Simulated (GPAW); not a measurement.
```json
{"subject": "CO in line between two Pb chains: relaxation, then transmission at several levels", "lattice_ang": [[9.0, 0.0, 0.0], [0.0, 9.0, 0.0], [0.0, 0.0, 37.0903]], "atoms": [["Pb", 0.5, 0.5, 0.0391], ["Pb", 0.5, 0.5, 0.1173], ["Pb", 0.5, 0.5, 0.1955], ["Pb", 0.5, 0.5, 0.2737], ["Pb", 0.5, 0.5, 0.3518], ["Pb", 0.5, 0.5, 0.4243], ["C", 0.5, 0.5, 0.481], ["O", 0.5, 0.5, 0.5131], ["Pb", 0.5, 0.5, 0.5762], ["Pb", 0.5, 0.5, 0.6482], ["Pb", 0.5, 0.5, 0.7263], ["Pb", 0.5, 0.5, 0.8045], ["Pb", 0.5, 0.5, 0.8827], ["Pb", 0.5, 0.5, 0.9609]], "method": "GPAW LCAO, PAW setups; Landauer transmission from Green's functions with principal layers (ASE), zero bias (and 2 further levels or steps)", "program": "GPAW 26.7.0", "settings_of_one_run": "DZP basis, PBE, grid spacing 0.18 Å, smearing width 0.1 eV, energies (-2, 2, 0.025) eV, broadening 0.0001 eV, 1×1×2 SCF mesh, 13 k-points along the leads, period 8.7 Å, temperature 300 K, bias (0.1, 0.2, 0.5, 1, 1.5, 2) V", "cost": "7 runs, 16 min in all on 1 thread of Arm Neoverse V2, shared host (the runs of this entry)", "notes": "The leads kept an estimated spacing and the cell its length, so the junction may be under some tension or compression. The geometry comes from the orbital basis, which tends to overbind, and kept the symmetry of the start, so a structure of lower symmetry may lie lower. Spin-orbit coupling is left out, which matters for the heavy atoms here. The currents use the zero-bias T(E) throughout, which holds only while the bias is small against the distance to the nearest feature.", "results": {"conductance": "1.11 G₀", "transmission_at_the_fermi_level_mean_of_the_spins": "1.12", "thermopower": "2.07 μV/K", "open_channels_of_the_lead_there": "3"}}
```

```json
{"subject": "Geometry or basis: what sets the conductance of a Sn chain with a Se atom on top of one atom", "lattice_ang": [[9.0, 0.0, 0.0], [0.0, 9.0, 0.0], [0.0, 0.0, 35.75]], "atoms": [["Sn", 0.5, 0.5, 0.0385], ["Sn", 0.5, 0.5, 0.1154], ["Sn", 0.5, 0.5, 0.1923], ["Sn", 0.5, 0.5, 0.2692], ["Sn", 0.5, 0.5, 0.3462], ["Sn", 0.5861, 0.5, 0.425], ["Sn", 0.4237, 0.5, 0.5], ["Se", 0.7156, 0.5, 0.5], ["Sn", 0.5861, 0.5, 0.575], ["Sn", 0.5, 0.5, 0.6538], ["Sn", 0.5, 0.5, 0.7308], ["Sn", 0.5, 0.5, 0.8077], ["Sn", 0.5, 0.5, 0.8846], ["Sn", 0.5, 0.5, 0.9615]], "method": "GPAW LCAO, PAW setups; Landauer transmission from Green's functions with principal layers (ASE), zero bias (and 2 further levels or steps)", "program": "GPAW 26.7.0", "settings_of_one_run": "DZP basis, PBE, grid spacing 0.2 Å, smearing width 0.1 eV, energies (-2, 2, 0.025) eV, broadening 0.0001 eV, 1×1×2 SCF mesh, 14 k-points along the leads, period 8.25 Å, temperature 300 K, bias (0.1, 0.2, 0.5, 1, 1.5, 2) V", "cost": "7 runs, 14 min in all on 1 thread of Arm Neoverse V2, shared host (the runs of this entry)", "notes": "The leads kept an estimated spacing and the cell its length, so the junction may be under some tension or compression. The geometry comes from the orbital basis, which tends to overbind, and kept the symmetry of the start, so a structure of lower symmetry may lie lower. Spin-orbit coupling is left out, which matters for the heavy atoms here. The currents use the zero-bias T(E) throughout, which holds only while the bias is small against the distance to the nearest feature.", "results": {"conductance": "1.43 G₀", "transmission_at_the_fermi_level_mean_of_the_spins": "1.43", "thermopower": "about 0 (under 1.5 μV/K)"}}
```

[Logs are printed without paths, hosts, clocks, repeated set-up lines and the standing remarks that a program may print on its own settings, such as how far it seeks lower states.]

[Hosts, paths, dates, database ids (printed as entryN), source tags and the programs' standing remarks are cut or masked in the printed files.]
